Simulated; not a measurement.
# Simulated STM of Co monolayer on Al(111), started antiferromagnetic

What would an STM show on Co monolayer on Al(111), started antiferromagnetic at several biases?

Calculated with an electronic-structure code; plane-wave DFT, PBE, built-in PAW, in the first sound run; inputs show where later runs differ.

In doubt: warnings of the run leave room for a lower electronic state, so energies may not be the lowest and differences between runs may mislead.

## Step 1: Set-up

The cell holds 10 atoms: 8 Al and 2 Co. Cell: a = 5.728 Å, b = 2.864 Å, c = 26.353 Å, α = 90.0°, β = 90.0°, γ = 60.0°. Vacuum lies along c.

Coordinates:

```cif
data_structure
_symmetry_space_group_name_H-M 'P 1'
_symmetry_Int_Tables_number 1
_cell_length_a 5.7276
_cell_length_b 2.8638
_cell_length_c 26.3531
_cell_angle_alpha 90.000
_cell_angle_beta 90.000
_cell_angle_gamma 60.000
_cell_volume 374.34
loop_
_atom_site_label
_atom_site_type_symbol
_atom_site_fract_x
_atom_site_fract_y
_atom_site_fract_z
_atom_site_occupancy
Al1 Al 0.33333 0.66667 0.32254 1
Al2 Al 0.83333 0.66667 0.32254 1
Al3 Al 0.00000 0.00000 0.41127 1
Al4 Al 0.50000 0.00000 0.41127 1
Al5 Al 0.16667 0.33333 0.50000 1
Al6 Al 0.66667 0.33333 0.50000 1
Al7 Al 0.33333 0.66667 0.58873 1
Al8 Al 0.83333 0.66667 0.58873 1
Co9 Co 0.00000 0.00000 0.67746 1
Co10 Co 0.50000 0.00000 0.67746 1
```

## Step 2: Relaxation

The structure is relaxed first, because levels and dipoles at a surface follow the positions of the outer atoms.

Contents of input.yaml:

```yaml
crystal:
  lattice:
    - [5.7275649276, 0.0, 0.0]
    - [1.4318912319, 2.4801083646, 0.0]
    - [0.0, 0.0, 26.3530743609]
  atoms:
    - { symbol: Al, position: [0.33333333, 0.66666667, 0.3225430128] }
    - { symbol: Al, position: [0.83333333, 0.66666667, 0.3225430128] }
    - { symbol: Al, position: [0.0, 0.0, 0.4112715064] }
    - { symbol: Al, position: [0.5, 0.0, 0.4112715064] }
    - { symbol: Al, position: [0.16666667, 0.33333333, 0.5] }
    - { symbol: Al, position: [0.66666667, 0.33333333, 0.5] }
    - { symbol: Al, position: [0.33333333, 0.66666667, 0.5887284936] }
    - { symbol: Al, position: [0.83333333, 0.66666667, 0.5887284936] }
    - { symbol: Co, position: [0.0, 0.0, 0.6774569872], spin: 3.0 }
    - { symbol: Co, position: [0.5, 0.0, 0.6774569872], spin: -3.0 }
magnetization:
  spin_polarized: true
kpoints:
  mp_grid: { grid: [6, 11, 1] }
hamiltonian:
  xc: pbe
scf:
  occupations: { method: fermi_dirac, width: 0.1 }
  convergence: { dr2_threshold: 1.0e-08 }
efield:
  axis: 3
  dipole_correction: true
  ramp_position: 0.97
  ramp_width: 0.06
relax:
  f_tol: 0.015
  max_steps: 90
  constraints: [{ sites: [0, 1, 2, 3] }]
output:
  write_potential: true
  write_density: true
  volumetric_format: npy
```

Run with:

```sh
$ dft run input.yaml --threads 2 --pin off --max-ram 3072MiB --backend cpu --events-out ev --progress --plain --runs-dir out
```

Numbers of over 12 decimals in the logs are rounded to 6 here.

What it wrote:

```text
Warning: crystal.symmetry: narrowed to the stabiliser of the k-point mesh — unitary ops 2 → 1; excluded 1 operation that carries a point of the 6×11×1 mesh (shift [0, 0, 0]) off the mesh (the run samples exactly the mesh kpoints.mp_grid names, as under crystal.symmetry.detect: false, and its converged state has the mesh's symmetry, not the crystal's; ε∞, the Born charges and the force constants of a linear response (`dielectric:` by the response, `phonons.method: dfpt`) are averaged over those of the crystal's operations that the state keeps within a tolerance, where `mesh_tensors`, `unaveraged_element` or `gamma_mean_max_change_ev_ang2` stands beside them; [rest of the remark cut]
Engine: dft, aarch64-unknown-linux-gnu
Pseudopotentials: kind: paw
Pseudopotential: Al, paw, valence charge 3, recommended cutoff 420 eV (normal), Al.paw
Pseudopotential: Co, paw, valence charge 17, recommended cutoff 420 eV (normal), Co.paw
Functional definition: PBE
  parameter kappa = 0.804
  parameter beta = 0.066725
  exchange = pbe_x(kappa = kappa, mu = beta*pi^2/3)
  correlation = pbe_c(beta = beta)
Crystal: 10 atoms, lattice volume = 374.345 Å³
Basis set: ecut = 420 eV, 7333 PW (Γ), exchange–correlation on 80×40×360 points (8 copies of the dense FFT grid, shifted against one another)
Bands: 42, of which v1, the nominal top of the filled ones, is band 29 counted from 1 (28 counted from 0)
Symmetry: 1 space group operations
k-points: 34 of 66 (time reversal used)
Non-local potential: Al, projectors of the file, l = 0: 2, l = 1: 2, l = 2: 1
Non-local potential: Co, projectors of the file, l = 0: 3, l = 1: 2, l = 2: 3, l = 3: 1
PAW form: soft (Blöchl's): semilocal exchange-correlation on the pseudo side does not see the compensation charge
PAW one-centre angular grid: Al, 110 points (default); XC on 64 Gauss nodes
PAW one-centre angular grid: Co, 590 points (default); XC on 64 Gauss nodes
Initial density: superposition of atomic densities (neutral atoms: chi_scale 0, normalization atom)
Starting moments: Σ|m| = 6 μB on 2 of 10 sites
Initial wavefunctions: pseudopotential atomic-orbital guess
Functional: x = pbe(κ = 0.804, μ = 0.219515), c = pbe(β = 0.066725)
SCF iter   1: F=—  HF=-14548.075592 eV  |F-HF|=—  |Δ(HF+E_count)|=         —  Δρ=1.39e-2 (↑1.39e-2 ↓1.39e-2)  dr2=1.34e1  dr2_m=3.42e-1  M=0.001 μB ∫|m|=5.316 μB  β_m=0.30  ethr=3.10e-3  p=-0.000 e·Å  D=-2.31e-7 V/Å  ΔV_dip=0.00 eV  dr2_dipole=3.49e-1  V_vac-E_F(+/−)=6.56/6.56 eV  ⟨swp⟩=11.6  Hψ=16121  notcnv=0  defer=38
Mixer restart at iter 1: flushing history
efield: sawtooth ramp at fractional position 0.9700 (set: `efield.ramp_position`, or a place that a band, a saddle search or an elastic batch's reference lends), width 0.0600; the density the first Hamiltonian is built on has a dipole p = -0.000 e·Å; the dipole correction subtracts the counter field D = -2.31e-7 V/Å, which shifts the + side's vacuum level by +0.00 eV against the − side's; the planar-averaged density in the ramp window peaks in size at 5.1e-6 e/Å³
preconditioner: auto → LDOS  [metal: Δε(μ)=0.018 eV  Ē_g=5.838 eV  σ=0.100 eV  W_gap=0.05  n_scr=42 (ndim 8)  ℏωp=12.4 eV  f_vac=0.473  D(μ)=10.61/eV (n_scr^D=58)]
spin=Collinear: LDOS preconditioning applied to the charge; magnetization (m = ρ↑ − ρ↓) channel mixes plain (no charge-response kernel on spin).
SCF iter   2: F=—  HF=-14547.987402 eV  |F-HF|=—  |Δ(HF+E_count)|=   8.82e-2  Δρ=1.28e-2 (↑1.28e-2 ↓1.28e-2)  dr2=5.77e0  dr2_m=3.75e-1  M=0.000 μB ∫|m|=5.150 μB  β_m=0.65  ethr=3.10e-3  p=-0.016 e·Å  D=-7.86e-3 V/Å  ΔV_dip=0.21 eV  dr2_dipole=7.18e-2  V_vac-E_F(+/−)=6.00/5.80 eV  ⟨swp⟩=3.1  Hψ=4603  notcnv=0  defer=50
density mixer auto → msr1: a metal under ldos (density of states about μ 1.83 of a free-electron gas's, 42 screened modes)
SCF iter   3: F=—  HF=-14548.301126 eV  |F-HF|=—  |Δ(HF+E_count)|=   3.14e-1  Δρ=9.62e-3 (↑9.61e-3 ↓9.62e-3)  dr2=2.07e-1  dr2_m=2.53e-1  M=-0.000 μB ∫|m|=4.532 μB  β_m=0.82  ethr=3.10e-3  p=-0.061 e·Å  D=-2.93e-2 V/Å  ΔV_dip=0.77 eV  dr2_dipole=4.48e-2  V_vac-E_F(+/−)=4.85/4.08 eV  ⟨swp⟩=4.0  Hψ=5996  notcnv=0  defer=58
SCF iter   4: F=—  HF=-14548.554404 eV  |F-HF|=—  |Δ(HF+E_count)|=         —  Δρ=1.03e-2 (↑1.03e-2 ↓1.03e-2)  dr2=5.37e-1  dr2_m=3.52e-1  M=-0.000 μB ∫|m|=4.073 μB  β_m=0.82  ethr=3.57e-4  p=-0.043 e·Å  D=-2.07e-2 V/Å  ΔV_dip=0.55 eV  dr2_dipole=2.49e-1  V_vac-E_F(+/−)=4.69/4.14 eV  ⟨swp⟩=2.7  Hψ=6112  notcnv=0  defer=72
SCF iter   5: F=—  HF=-14548.567266 eV  |F-HF|=—  |Δ(HF+E_count)|=   1.29e-2  Δρ=4.88e-3 (↑4.86e-3 ↓4.88e-3)  dr2=3.24e-1  dr2_m=1.90e-3  M=0.000 μB ∫|m|=3.951 μB  β_m=0.73  ethr=3.57e-4  p=-0.036 e·Å  D=-1.75e-2 V/Å  ΔV_dip=0.46 eV  dr2_dipole=9.38e-2  V_vac-E_F(+/−)=4.55/4.09 eV  ⟨swp⟩=2.7  Hψ=4711  notcnv=0  defer=79
SCF iter   6: F=—  HF=-14548.524303 eV  |F-HF|=—  |Δ(HF+E_count)|=   4.30e-2  Δρ=1.74e-3 (↑1.74e-3 ↓1.73e-3)  dr2=9.24e-3  dr2_m=7.83e-3  M=0.000 μB ∫|m|=3.960 μB  β_m=0.75  ethr=3.57e-4  p=-0.042 e·Å  D=-2.01e-2 V/Å  ΔV_dip=0.53 eV  dr2_dipole=1.79e-4  V_vac-E_F(+/−)=4.66/4.13 eV  ⟨swp⟩=2.9  Hψ=5037  notcnv=0  defer=76
SCF iter   7: F=—  HF=-14548.523902 eV  |F-HF|=—  |Δ(HF+E_count)|=   4.01e-4  Δρ=4.91e-4 (↑4.89e-4 ↓4.91e-4)  dr2=2.03e-3  dr2_m=1.45e-4  M=0.000 μB ∫|m|=3.986 μB  β_m=0.72  ethr=1.59e-5  p=-0.042 e·Å  D=-2.02e-2 V/Å  ΔV_dip=0.53 eV  dr2_dipole=2.22e-4  V_vac-E_F(+/−)=4.64/4.11 eV  ⟨swp⟩=2.9  Hψ=5808  notcnv=0  defer=75
SCF iter   8: F=—  HF=-14548.523999 eV  |F-HF|=—  |Δ(HF+E_count)|=   9.68e-5  Δρ=1.64e-4 (↑1.62e-4 ↓1.64e-4)  dr2=1.59e-4  dr2_m=5.91e-5  M=-0.000 μB ∫|m|=3.984 μB  β_m=0.86  ethr=3.49e-6  p=-0.042 e·Å  D=-2.02e-2 V/Å  ΔV_dip=0.53 eV  dr2_dipole=7.75e-5  V_vac-E_F(+/−)=4.64/4.11 eV  ⟨swp⟩=2.1  Hψ=4030  notcnv=0  defer=76
SCF iter   9: F=—  HF=-14548.524182 eV  |F-HF|=—  |Δ(HF+E_count)|=   1.83e-4  Δρ=1.17e-4 (↑1.06e-4 ↓1.17e-4)  dr2=2.08e-4  dr2_m=3.60e-5  M=0.000 μB ∫|m|=3.987 μB  β_m=0.90  ethr=2.74e-7  p=-0.042 e·Å  D=-2.02e-2 V/Å  ΔV_dip=0.53 eV  dr2_dipole=9.18e-5  V_vac-E_F(+/−)=4.64/4.11 eV  ⟨swp⟩=2.0  Hψ=5036  notcnv=0  defer=75
SCF iter  10: F=—  HF=-14548.524201 eV  |F-HF|=—  |Δ(HF+E_count)|=   1.80e-5  Δρ=7.64e-5 (↑7.64e-5 ↓6.47e-5)  dr2=7.96e-5  dr2_m=1.51e-5  M=-0.000 μB ∫|m|=3.988 μB  β_m=0.93  ethr=2.74e-7  p=-0.042 e·Å  D=-2.01e-2 V/Å  ΔV_dip=0.53 eV  dr2_dipole=3.89e-5  V_vac-E_F(+/−)=4.64/4.11 eV  ⟨swp⟩=1.2  Hψ=2902  notcnv=0  defer=75
[...]
SCF iter   8: F=—  HF=-14549.670887 eV  |F-HF|=—  |Δ(HF+E_count)|=   1.65e-6  Δρ=2.59e-5 (↑2.58e-5 ↓2.59e-5)  dr2=3.80e-6  dr2_m=1.58e-6  M=-0.000 μB ∫|m|=2.204 μB  β_m=0.90  ethr=2.50e-8  p=-0.041 e·Å  D=-1.98e-2 V/Å  ΔV_dip=0.52 eV  dr2_dipole=1.45e-6  V_vac-E_F(+/−)=4.51/3.98 eV  ⟨swp⟩=2.0  Hψ=3618  notcnv=0  defer=102
SCF iter   9: F=—  HF=-14549.670887 eV  |F-HF|=—  |Δ(HF+E_count)|=   3.75e-7  Δρ=2.21e-5 (↑2.21e-5 ↓2.16e-5)  dr2=3.51e-6  dr2_m=1.21e-6  M=-0.000 μB ∫|m|=2.205 μB  β_m=0.95  ethr=6.55e-9  p=-0.041 e·Å  D=-1.98e-2 V/Å  ΔV_dip=0.52 eV  dr2_dipole=1.31e-6  V_vac-E_F(+/−)=4.51/3.98 eV  ⟨swp⟩=1.5  Hψ=3100  notcnv=0  defer=102
SCF iter  10: F=—  HF=-14549.670887 eV  |F-HF|=—  |Δ(HF+E_count)|=   4.59e-7  Δρ=6.79e-6 (↑6.79e-6 ↓6.00e-6)  dr2=8.02e-7  dr2_m=5.97e-8  M=0.000 μB ∫|m|=2.206 μB  β_m=0.77  ethr=6.05e-9  p=-0.041 e·Å  D=-1.98e-2 V/Å  ΔV_dip=0.52 eV  dr2_dipole=3.42e-7  V_vac-E_F(+/−)=4.51/3.98 eV  ⟨swp⟩=2.1  Hψ=3872  notcnv=0  defer=102
SCF iter  11: F=—  HF=-14549.670887 eV  |F-HF|=—  |Δ(HF+E_count)|=   9.21e-8  Δρ=4.49e-6 (↑3.52e-6 ↓4.49e-6)  dr2=1.04e-7  dr2_m=4.40e-8  M=-0.000 μB ∫|m|=2.206 μB  β_m=0.82  ethr=1.38e-9  p=-0.041 e·Å  D=-1.97e-2 V/Å  ΔV_dip=0.52 eV  dr2_dipole=4.89e-8  V_vac-E_F(+/−)=4.51/3.98 eV  ⟨swp⟩=2.2  Hψ=4006  notcnv=0  defer=102
SCF iter  12: F=—  HF=-14549.670887 eV  |F-HF|=—  |Δ(HF+E_count)|=   3.33e-8  Δρ=2.02e-6 (↑7.47e-7 ↓2.02e-6)  dr2=1.86e-8  dr2_m=2.15e-9  M=-0.000 μB ∫|m|=2.206 μB  β_m=0.75  ethr=1.79e-10  p=-0.041 e·Å  D=-1.97e-2 V/Å  ΔV_dip=0.52 eV  dr2_dipole=1.88e-9  V_vac-E_F(+/−)=4.51/3.98 eV  ⟨swp⟩=2.3  Hψ=4552  notcnv=0  defer=102
SCF iter  13: F=—  HF=-14549.670887 eV  |F-HF|=—  |Δ(HF+E_count)|=   1.76e-8  Δρ=7.93e-7 (↑7.93e-7 ↓3.89e-7)  dr2=2.22e-9  dr2_m=5.38e-10  M=-0.000 μB ∫|m|=2.206 μB  β_m=0.69  ethr=3.21e-11  p=-0.041 e·Å  D=-1.97e-2 V/Å  ΔV_dip=0.52 eV  dr2_dipole=1.72e-10  V_vac-E_F(+/−)=4.51/3.98 eV  ⟨swp⟩=2.5  Hψ=4662  notcnv=0  defer=102
SCF iter  14: F=-14549.670887 eV  HF=-14549.670887 eV  |F-HF|=1.68e-9  |Δ(HF+E_count)|=   8.21e-9  Δρ=2.70e-7 (↑2.16e-7 ↓2.70e-7)  dr2=5.75e-10  dr2_m=6.11e-11  M=-0.000 μB ∫|m|=2.206 μB  ethr=3.83e-12  p=-0.041 e·Å  D=-1.97e-2 V/Å  ΔV_dip=0.52 eV  dr2_dipole=3.51e-12  V_vac-E_F(+/−)=4.51/3.98 eV  ⟨swp⟩=6.0  Hψ=16833  notcnv=0
SCF 6 converged in 14 iterations: F = -14549.670887 eV  dr2 = 5.75e-10
relax step   6: F+E_penalty+E_count = -14549.67088735 eV  Δ(F+E_penalty+E_count) = -9.435e-3 eV  max|allowed force component| = 5.702e-3 eV/Å  Δτ_max = 0.0615 Å  (14 SCF iters, accepted)
NSCF: frozen V_eff on 34 k-points
the band table was solved once a step of the walk had ended and its energy, with any forces and stress, was formed, with the checks that follow a solve (17778 applications of the Hamiltonian). They found nothing against the state; the energy, forces and stress were not computed again (output.eigenvalues in the input reference)
WARN: The output density's exchange-correlation potential varies sharply where the density is thin. Do not read a vacuum level from v_tot or v_xc, or from such a field of the output density. On a cell that repeats whose density bears no net charge and no dipole along the vacuum's axis use v_es (v_loc + v_h of the components); under efield.dipole_correction with no amplitude use v_es + v_field, which holds any externa [...]
WARN: an SCF from ferromagnetic starting moments (0.00, 0.00, 0.00, 0.00, 0.00, 0.00, 0.00, 0.00, -3.00, -3.00 Bohr magnetons, atom by atom) was not made, by what the run has read of turns of its moments that order reads lower: the deck asks for what bars it, or types moments that do (magnetization.spin_polarized, in the input reference, names some of the keys), or the run goes by scf.lower_state_search: light, the default, which as a rule tries one only behind a close that has lost an order of both signs, or on which an open d or half-filled 4f shell of a PAW file has lost a moment that was set nearer to Hund's than to what is left; [rest of the remark cut]
SCF converged after 14 iterations
Magnetization: -0.0000 μB (29.0000 up, 29.0000 down)
Absolute magnetization: 2.2084 μB (∫|ρ↑−ρ↓|, with the PAW one-centre terms)
Spin contamination: 0.6171 ħ² per cell (⟨S²⟩ above its minimum at these occupations)
Per-site moments (μB) at R_I (Å): [(0.00526884, 1.181310), (-0.00526883, 1.181310), (-0.00131096, 1.164352), (0.00131093, 1.164352), (-0.00373847, 1.164352), (0.0037385, 1.164352), (0.00856721, 0.987418), (-0.00856693, 0.987417), (0.928851, 0.987417), (-0.928866, 0.987418)]
Free energy (F): -14549.670887 eV
Harris-Foulkes:  -14549.670887 eV  (|F-HF|=1.68e-9)
Internal energy: -14549.428013 eV  (E = F + TS)
E sigma→0 (E₀):  -14549.549450 eV
Entropy (-TS):   -0.242875 eV (-24.287 meV/atom)
Fermi energy:    1.373040 eV
Dipole field:    D = -0.019747 V/Å  (p = -0.040851 e·Å, saw-weighted, corrected)
Work function:   Φ+ = 4.5053 eV   Φ− = 3.9849 eV
Levels:          The Fermi level and band energies are counted from a zero that moves with the ramp; work functions are not
--- Per-component energies (eV) ---
  E_band       = -1121.402946
  E_kinetic    = 1083.869402
  E_local      = -47592.247528  (includes V_loc(G=0)·N_el)
  E_nonlocal   = 1003.668764
  E_hartree    = 23017.928765
  E_xc         = -629.490643
  E_vxc        = -633.179561  (∫ρ·V_xc dr)
  E_paw        = -6777.383648  (= ΣΔE_a)
  E_vpaw       = -1021.509924  (= ΣTr[D̂ρ^β])
  E_aug_tail   = 0.000129  (compensation charges beyond the density's cutoff)
  E_efield     = 0.000403  (sawtooth field / dipole correction)
  E_vefield    = 2.138552  (∫n·V_field dr)
  E_ewald      = 15344.226343
  E_smearing   = -0.242875  (= −TS)
  E_closure    = 0.000000  (closes the sum)
  Σ components = -14549.670887   (vs F -14549.670887, Δ=0.00e0)
--- Forces (eV/Å), atoms counted from 1 ---
  atom   1  Al    -0.00335766     0.00198612     0.00463720
  atom   2  Al    -0.00335724     0.00198589     0.00463695
  atom   3  Al     0.00802139    -0.00406037     0.00266196
  atom   4  Al     0.00802253    -0.00406101     0.00266242
  atom   5  Al    -0.00175696     0.00108244     0.00325982
  atom   6  Al    -0.00175787     0.00108296     0.00325563
  atom   7  Al     0.00028295    -0.00017540    -0.00487365
  atom   8  Al     0.00026101    -0.00016270    -0.00487231
  atom   9  Co    -0.00318233     0.00116277    -0.00567742
  atom  10  Co    -0.00317659     0.00115953    -0.00570156
  max |Σ_I F_I| component: 1.10e-5 eV/Å
--- Band table (eV; the first three rows and the last of 68) ---
  k-point 0 ↑: bands = [... 25 lower, 0.4132, 0.8777, 0.9282, 1.1175, 1.4125, 1.6889, 1.7526, 2.0707, ... 9 higher]
  k-point 1 ↑: bands = [... 25 lower, 0.6412, 0.7437, 0.9874, 1.1139, 1.3418, 1.6958, 2.0129, 2.3014, ... 9 higher]
  k-point 2 ↑: bands = [... 25 lower, 0.6895, 0.8068, 0.9783, 1.1718, 1.5031, 2.1756, 2.2970, 2.5132, ... 9 higher]
  k-point 33 ↓: bands = [... 25 lower, 0.5303, 0.6476, 0.9592, 1.1719, 1.4891, 1.7513, 2.0649, 2.1344, ... 9 higher]
--- Relaxed structure (6 steps of the walk, 6 accepted, 0 SCFs on fresh bases) ---
  F+E_penalty+E_count = -14549.67088735 eV   max|allowed force component| = 5.702e-3 eV/Å
  atoms:
    - { symbol: Al, position: [0.333333, 0.66666667, 0.3225430128] }
    - { symbol: Al, position: [0.833333, 0.66666667, 0.3225430128] }
    - { symbol: Al, position: [0.0, 0.0, 0.4112715064] }
    - { symbol: Al, position: [0.500000, 0.0, 0.4112715064] }
    - { symbol: Al, position: [0.168036, 0.333325, 0.498268] }
    - { symbol: Al, position: [0.668036, 0.333325, 0.498268] }
    - { symbol: Al, position: [0.337332, 0.665199, 0.587006] }
    - { symbol: Al, position: [0.837332, 0.665199, 0.587006] }
    - { symbol: Co, position: [0.00348203, -0.0010937, 0.652748] }
    - { symbol: Co, position: [0.503482, -0.00109408, 0.652749] }
```

Elapsed: 7.1 min, on 2 threads of Arm Neoverse V2, shared host; peak memory 1.1 GiB; 14 min of CPU time.

Relaxation path:

```csv
step,energy less that of the first step (eV),largest force component (eV/Å)
1,0.0000,1.2910
2,-0.7615,1.0365
3,-1.0661,0.3141
4,-1.1317,0.1707
5,-1.1372,0.1446
6,-1.1467,0.0057
```

The atoms that moved most (Å):

```csv
atom,dx,dy,dz,length
Co9,0.018,-0.003,-0.651,0.651
Co10,0.018,-0.003,-0.651,0.651
Al8,0.021,-0.004,-0.045,0.050
Al7,0.021,-0.004,-0.045,0.050
Al5,0.008,0.000,-0.046,0.046
Al6,0.008,0.000,-0.046,0.046
```

Numbers from this step:

| Property | Result |
| --- | --- |
| energy at zero smearing | -14549.5495 eV |
| work function, upper face | 4.505 eV |
| work function, lower face | 3.985 eV |
| dipole along the normal | -0.04085 e·Å |
| step between the vacuum levels | 0.5204 eV |

Site moment by atom:

```csv
atom,site moment (μB)
Al1,0.005
Al2,-0.005
Al3,-0.001
Al4,0.001
Al5,-0.004
Al6,0.004
Al7,0.009
Al8,-0.009
Co9,0.929
Co10,-0.929
```

The relaxation took 6 steps and lowered the energy by 1.1 eV; the largest force on the free atoms ends at 0.0057 eV/Å.

The work function of the upper face is 4.51 eV.

[end of part 1 of 3]

[Logs are printed without paths, hosts, clocks, repeated set-up lines and the standing remarks that a program may print on its own settings, such as how far it seeks lower states.]

[Hosts, paths, dates, database ids (printed as entryN), source tags and the programs' standing remarks are cut or masked in the printed files.]
